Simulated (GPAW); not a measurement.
# Core-hole calculation of the P K edge in zinc-blende (GaP)₁₋ₓ(InP)ₓ at x = 1, part 2 of 2

Aim: the P K edge in zinc-blende (GaP)₁₋ₓ(InP)ₓ at x = 1, one member of a composition series.

GPAW 26.7.0; X-ray absorption from dipole matrix elements to empty bands, plane-wave PAW LDA.

So far. Step 2 (Ground state of the crystal): The mesh shows a gap of 0.45 eV. The excited electron is kept all the same, so that all members of the series, with or without a gap, are treated alike.

## Step 4: Spectrum with XCH, P atom 2

The holes are 8.3 Å apart. In GPAW the data set carries the hole's charge, so charge=0 means a charged cell and charge=-1 a neutral one. The excited electron is kept in the cell, where it fills the lowest empty states and screens the hole. After the field has converged, empty bands are computed with the density fixed and the dipole matrix elements are summed.

The absorber has 4 In at 2.54 Å (tetrahedral).

xas.py reads:

```python
import numpy as np
from ase import Atoms
from ase.parallel import parprint, paropen
from gpaw import GPAW, PW, FermiDirac, Mixer, MixerDif, setup_paths
from gpaw.test import gen
setup_paths.insert(0, '.')
gen('P', name='fch1s', xcname='LDA', corehole=(1, 0, 1), write_xml=True)
from gpaw.mpi import world
world.barrier()

atoms = Atoms('InPInPInPInPInPInPInPInP',
    cell=[[0, 5.869, 5.869],
     [5.869, 0, 5.869],
     [5.869, 5.869, 0]],
    scaled_positions=[[0, 0, 0],
     [0.125, 0.125, 0.125],
     [0, 0, 0.5],
     [0.125, 0.125, 0.625],
     [0, 0.5, 0],
     [0.125, 0.625, 0.125],
     [0, 0.5, 0.5],
     [0.125, 0.625, 0.625],
     [0.5, 0, 0],
     [0.625, 0.125, 0.125],
     [0.5, 0, 0.5],
     [0.625, 0.125, 0.625],
     [0.5, 0.5, 0],
     [0.625, 0.625, 0.125],
     [0.5, 0.5, 0.5],
     [0.625, 0.625, 0.625]],
    pbc=True)
atoms.calc = calc = GPAW(legacy_gpaw=True, mode=PW(400, force_complex_dtype=True), xc='LDA', setups={1: 'fch1s'},
    kpts={'size': (3, 3, 3), 'gamma': True}, occupations=FermiDirac(0.04),
    charge=-1, mixer=Mixer(0.1, 5, 50), maxiter=150,
    convergence={'density': 0.0001, 'eigenstates': 1e-6}, txt='scf.txt')
energy = atoms.get_potential_energy() + calc.get_reference_energy()
ef = calc.get_fermi_level()
out = dict(energy=energy, fermi=ef, forces=atoms.get_forces().tolist())
parprint(f'all-electron energy {energy:.4f} eV, Fermi level {ef:.4f} eV')
ev = np.array([[calc.get_eigenvalues(k, s) for k in range(len(calc.get_ibz_k_points()))] for s in range(calc.get_number_of_spins())])
out['homo'], out['lumo'], out['counts'] = ev[ev < ef].max(), ev[ev > ef].min(), sorted(set((ev < ef).sum((0, 2)).tolist()))
out['filled'] = (ev[:, 0] < ef).sum(1).tolist()

from ase.units import Ha
from gpaw.xas import dipole_matrix_elements
nb = int(calc.get_number_of_electrons() / 2) + 206
top, nb = nb, nb + 8 + nb // 12
nscf = calc.fixed_density(kpts={'size': (4, 4, 4), 'gamma': True}, nbands=nb,
    convergence={'bands': top, 'eigenstates': 5e-3}, maxiter=60, txt='nscf.txt')
cell = atoms.cell.array
ops = [cell.T @ U.T @ np.linalg.inv(cell.T) for U in nscf.wfs.kd.symmetry.op_scc]
filled = [72]  # bands filled in the ground state, by spin
E = np.arange(-6, 30, 0.1)
fwhm = np.interp(E, [4, 25], [0.9, 3.5])
Y, X, zero, highest = 0, 0, 1e9, 1e9
for spin in range(nscf.get_number_of_spins()):
    wfs = nscf.wfs
    mine = wfs.bd.get_slice()  # this rank's bands
    A = dipole_matrix_elements(wfs.setups[1])
    eps = np.zeros((wfs.kd.nibzkpts, nb))
    d = np.zeros((3, A.shape[1], wfs.kd.nibzkpts, nb), complex)
    for kpt in wfs.kpt_u:
        if kpt.s == spin and 1 in kpt.P_ani:
            eps[kpt.k, mine] = kpt.eps_n * Ha
            d[:, :, kpt.k, mine] = (kpt.weight * wfs.nspins / 2) ** 0.5 * np.inner(A, kpt.P_ani[1])
    world.sum(eps)
    world.sum(d)
    T = np.einsum('amkn,bmkn->abkn', d, d.conj()).real
    T = sum(np.einsum('ai,ijkn,bj->abkn', R, T, R) for R in ops) / len(ops)
    empty = np.ones_like(eps, bool) & (np.arange(nb) >= filled[spin])
    zero, highest = min(zero, eps[empty].min()), min(highest, eps[:, top - 1].min())
    lines = [(eps, T, empty)] if spin == 0 else lines + [(eps, T, empty)]
for eps, T, empty in lines:
    f = np.einsum('aakn->akn', T).reshape(3, -1)
    x = eps.ravel() - zero
    w = np.interp(x, E, fwhm) / 2.35482
    g = np.exp(-0.5 * ((E[:, None] - x) / w) ** 2) / (w * (2 * np.pi) ** 0.5)
    Y = Y + (f * empty.ravel()) @ g.T
    X = X + (f * ~empty.ravel()) @ g.T
out.update(E=E.round(2).tolist(), xas=Y.tolist(), xes=X.tolist(), zero=zero, valid=highest - zero, nk=len(eps), nb=nb)
for i in range(0, len(E), 10):
    parprint(f'{E[i]:7.2f}', *(f'{v:10.3e}' for v in Y[:, i]))
import json
with paropen('out.json', 'w') as f:
    json.dump(out, f)
```

Started as:

```bash
> OMP_NUM_THREADS=1 mpirun -n 4 gpaw python xas.py
```

Numbers of over 12 decimals in the logs are rounded to 6 here.

Log:

```text
Input parameters:
  charge: -1
  convergence: {density: 0.0001,
                eigenstates: 1e-06}
  kpts: {gamma: True,
         size: (3, 3, 3)}
  maxiter: 150
  mixer: {backend: pulay,
          beta: 0.1,
          method: separate,
          nmaxold: 5,
          weight: 50}
  mode: {ecut: 400.0,
         force_complex_dtype: True,
         name: pw}
  occupations: {fixmagmom: False,
                name: fermi-dirac,
                width: 0.04}
  setups: {1: fch1s}

Initialize ...

[... PAW data sets ...]

Reference energy: -1350697.608683  # eV

Spin-paired calculation

[... convergence settings ...]
Symmetries present (total): 6
  [... symmetry matrices ...]

27 k-points: 3 x 3 x 3 Monkhorst-Pack grid
6 k-points in the irreducible part of the Brillouin zone
       k-points in crystal coordinates                weights
   0:     0.00000000    0.00000000    0.00000000          1/27
   1:     0.33333333    0.00000000   -0.33333333          6/27
   2:     0.33333333    0.00000000    0.00000000          6/27
   3:     0.33333333    0.33333333   -0.33333333          6/27
   4:     0.33333333    0.33333333    0.00000000          6/27
   5:     0.33333333    0.33333333    0.33333333          2/27

Wave functions: Plane wave expansion
  Cutoff energy: 400.000 eV
  Number of coefficients (min, max): 7311, 7391
  Pulay-stress correction: 0.000000 eV/Ang^3 (de/decut=0.000000)
  Using FFTW library
  Wavefunction extrapolation:
    Improved wavefunction reuse through dual PAW basis

Occupation numbers: Fermi-Dirac:
  width: 0.0400  # eV

Eigensolver
   Davidson(niter=2)

Densities:
  Coarse grid: 40*40*40 grid
  Fine grid: 80*80*80 grid
  Total Charge: 0.000000

Density mixing:
  Method: separate
  Backend: pulay
  Linear mixing parameter: 0.1
  old densities: 5
  Width of damping distribution: 1.1
  Damping of long wavelength oscillations: 50

[... Hamiltonian set-up ...]
Number of atoms: 16
Number of atomic orbitals: 104
Number of bands in calculation: 91
Number of valence electrons: 145
Bands to converge: occupied

... initialized

Initializing position-dependent things.

Density initialized from atomic densities
Creating initial wave functions:
  91 bands from LCAO basis set

                              P

                     P   In
                       P
                In
              P             P
                  In
                   P
         In            In
                     P
              In
            P   In

       In

Atomic positions and initial magnetic moments

Positions:
   0 In     0.000000    0.000000    0.000000    ( 0.0000,  0.0000,  0.0000)
   1 P      1.467250    1.467250    1.467250    ( 0.0000,  0.0000,  0.0000)
   2 In     2.934500    2.934500    0.000000    ( 0.0000,  0.0000,  0.0000)
   3 P      4.401750    4.401750    1.467250    ( 0.0000,  0.0000,  0.0000)
   4 In     2.934500    0.000000    2.934500    ( 0.0000,  0.0000,  0.0000)
   5 P      4.401750    1.467250    4.401750    ( 0.0000,  0.0000,  0.0000)
   6 In     5.869000    2.934500    2.934500    ( 0.0000,  0.0000,  0.0000)
[...]
13 P      4.401750    4.401750    7.336250    ( 0.0000,  0.0000,  0.0000)
  14 In     5.869000    5.869000    5.869000    ( 0.0000,  0.0000,  0.0000)
  15 P      7.336250    7.336250    7.336250    ( 0.0000,  0.0000,  0.0000)

Unit cell:
           periodic     x           y           z      points  spacing
  1. axis:    yes    0.000000    5.869000    5.869000    40     0.1694
  2. axis:    yes    5.869000    0.000000    5.869000    40     0.1694
  3. axis:    yes    5.869000    5.869000    0.000000    40     0.1694

  Lengths:   8.300019   8.300019   8.300019
  Angles:   60.000000  60.000000  60.000000

Effective grid spacing dv^(1/3) = 0.1849

iter:   1   -95.652407
iter:   2   -92.582187   -1.57  -1.14
iter:   3   -88.914397   -1.21  -1.19
iter:   4   -89.225814   -2.02  -1.46
iter:   5   -88.673382   -2.20  -1.47
iter:   6   -88.590796   -2.66  -1.92
iter:   7   -88.581032   -3.66  -2.25
iter:   8   -88.582586c  -4.10  -2.89
iter:   9   -88.579940c  -4.40  -2.78
iter:  10   -88.579897c  -5.40  -3.23
iter:  11   -88.579842c  -6.04c -3.34
iter:  12   -88.579814c  -5.86  -3.52
iter:  13   -88.579799c  -6.53c -3.75
iter:  14   -88.579796c  -6.89c -3.84
iter:  15   -88.579798c  -7.15c -3.90
iter:  16   -88.579798c  -7.58c -4.15c

Converged after 16 iterations.

Dipole moment: (-22.207659, -22.207659, -22.207659) |e|*Ang

Energy contributions relative to reference atoms: (reference = -1350697.608683)

Kinetic:       +184.342854
Potential:     -175.260218
External:        +0.000000
XC:             -99.875998
Entropy (-ST):   -0.008926
Local:           +2.218026
SIC:             +0.000000
--------------------------
Free energy:    -88.584261
Extrapolated:   -88.579798

Showing only first 2 kpts
 Kpt  Band  Eigenvalues  Occupancy
  0    70      4.52557    2.00000
  0    71      4.52557    2.00000
  0    72      4.66854    2.00000
  0    73      5.63210    1.99991

  1    70      3.32312    2.00000
  1    71      4.08083    2.00000
  1    72      6.48450    0.00002
[...]
Fermi level: 6.03107

No gap
No difference between direct/indirect transitions

Forces in eV/Ang:
  0 In   -0.36917   -0.36917   -0.36917
  1 P     0.00000    0.00000    0.00000
  2 In    0.36919    0.36919   -0.36916
  3 P    -0.00001   -0.00001    0.09617
  4 In    0.36919   -0.36916    0.36919
  5 P    -0.00001    0.09617   -0.00001
  6 In    0.04008   -0.04011   -0.04011
[...]
13 P     0.00003    0.00003   -0.09615
 14 In    0.04010    0.04010    0.04010
 15 P     0.00002    0.00002    0.00002
Scalar-relativistic atomic LDA calculation for P (Phosphorus, Z=15)
Core hole in 1s state (1s occupation: 1.0)
450 radial gridpoints.
|------------------------------------------------|
|------------------------------------------------|
[... the atom generator's iteration count ...]

Energy contributions:
-------------------------
Kinetic:     +261.768075
XC:           -17.966184
Potential:   -505.274962
-------------------------
Total:       -261.473071

state      eigenvalue         ekin         rmax
-----------------------------------------------
1s^1.0 :   -82.316117   109.824186        0.067
2s^2.0 :    -7.841975    17.549438        0.402
2p^6.0 :    -6.203561    17.373857        0.327
3s^2.0 :    -0.984498     2.880452        1.418
3p^3.0 :    -0.625684     2.280322        1.541
-----------------------------------------------
(units: Bohr and Hartree)

Generating PAW setup
Kinetic energy of the core from tauc = 249.749155
Cutoffs:
rc(s)=1.800
rc(p)=1.800
rc(d)=1.800
rc(vbar)=1.620
rc(comp)=1.800
rc(nct)=1.800

Kinetic energy of the core states: 249.166204
Charge: 1.0
Core electrons: 9.0
Valence electrons: 5.0
Pseudo-core charge: 0.082129
Shape function alpha=3.086
Pseudo-electron charge 5.474914
state    eigenvalue         norm
--------------------------------
3s(2) :    -0.984498     1.193424
*s    :     0.015502
3p(3) :    -0.625684     1.001979
*p    :     0.374316
*d    :     0.000000
--------------------------------

Diagonalizing with gridspacing h=0.050

state   all-electron     PAW
-------------------------------
3s:      -0.984498    -0.984928
3p:      -0.625684    -0.626173
*d:                   -0.152187
*f:                   -0.017358
-------------------------------
all-electron energy -1350786.1885 eV, Fermi level 6.0311 eV
[...]
27.00  3.257e-06  3.257e-06  3.257e-06
  28.00  3.225e-06  3.225e-06  3.225e-06
  29.00  3.573e-06  3.573e-06  3.573e-06
```

Wall time 2.5 min (4 MPI ranks of INTEL XEON PLATINUM 8581C at 2.30GHz (Emerald Rapids), shared host); peak memory 0.61 GiB.

The P K spectrum, P atom 2, excited-electron core hole (neutral cell) (energy from the bottom of the conduction band, which holds the excited electron; intensity scaled to a mean of 1 over the first 20 eV):

```csv
E (eV),intensity
-2.0,0.00
-1.0,0.00
0.0,0.01
1.0,0.59
2.0,1.76
3.0,1.56
4.0,2.18
5.0,1.29
6.0,1.45
7.0,1.26
8.0,1.12
9.0,0.77
10.0,0.51
11.0,0.65
12.0,0.93
13.0,1.09
14.0,1.04
15.0,0.90
16.0,0.74
17.0,0.61
18.0,0.58
19.0,0.66
20.0,0.73
21.0,0.75
22.0,0.82
23.0,0.97
24.0,1.11
25.0,1.11
26.0,1.00
27.0,0.89
28.0,0.88
```

Main maxima below 24 eV (height): 2.5 eV (1.77), 4.0 eV (2.18), 6.4 eV (1.58) and 13.2 eV (1.09). A K edge sees empty p states on the absorber.

The total-energy difference is 2146.89 eV. One term is added: -15.84 eV, since the hole is spin-paired here and a spin-polarised one costs that much less in the free atom (computed apart). The photon energy is then 2131.05 eV. The functional leaves an error in such absolute values: in the free atom LDA prices this hole 8.5 eV below PBE (computed apart), and PBE is itself good to a few eV.

## Step 5: Results

| Property | Result |
| --- | --- |
| absorber and edge | P K, atom 2 of the ground-state input (counted from 1) |
| surroundings | 4 In at 2.54 Å (tetrahedral) |
| highest intensity below 16 eV | 4.0 eV above the zero, height 2.18 |
| photon energy of the zero, with the added terms | 2131.1 eV (raw 2146.9 eV; LDA puts this hole about 8 eV below PBE, itself good to a few eV) |

What this shows: The P K edge of atom 2, with 4 In at 2.54 Å (tetrahedral), has its highest intensity of the first 16 eV at 4.0 eV above the zero, near 2135 eV in photon energy (LDA puts this hole about 8 eV below PBE, itself good to a few eV), 2.2 times the mean level of the first 20 eV (Gaussian full width 0.9 eV up to 4 eV, rising linearly to 3.5 eV at 25 eV). The mesh is coarse (0.23 Å⁻¹ between points), so small maxima may be mesh ripples. Lifetime broadening is put in by hand, and intensities beyond about 20 eV depend on it and on the partial waves.

[Banner, clock and machine lines of the logs are left out without a mark of their own.]

[Logs are printed without paths, hosts, clocks, repeated set-up lines and the standing remarks that a program may print on its own settings, such as how far it seeks lower states.]

[Hosts, paths, dates, database ids (printed as entryN), source tags and the programs' standing remarks are cut or masked in the printed files.]

[Lists of maxima count a maximum above −3 eV only where it reaches 4 % of the highest in the window and stands out from its surroundings by 2 % of it (1.5 % where it reaches 55 %); shoulders and weaker maxima are passed over, and of the rest the first, up to two pre-edge ones and the few strongest are named.]
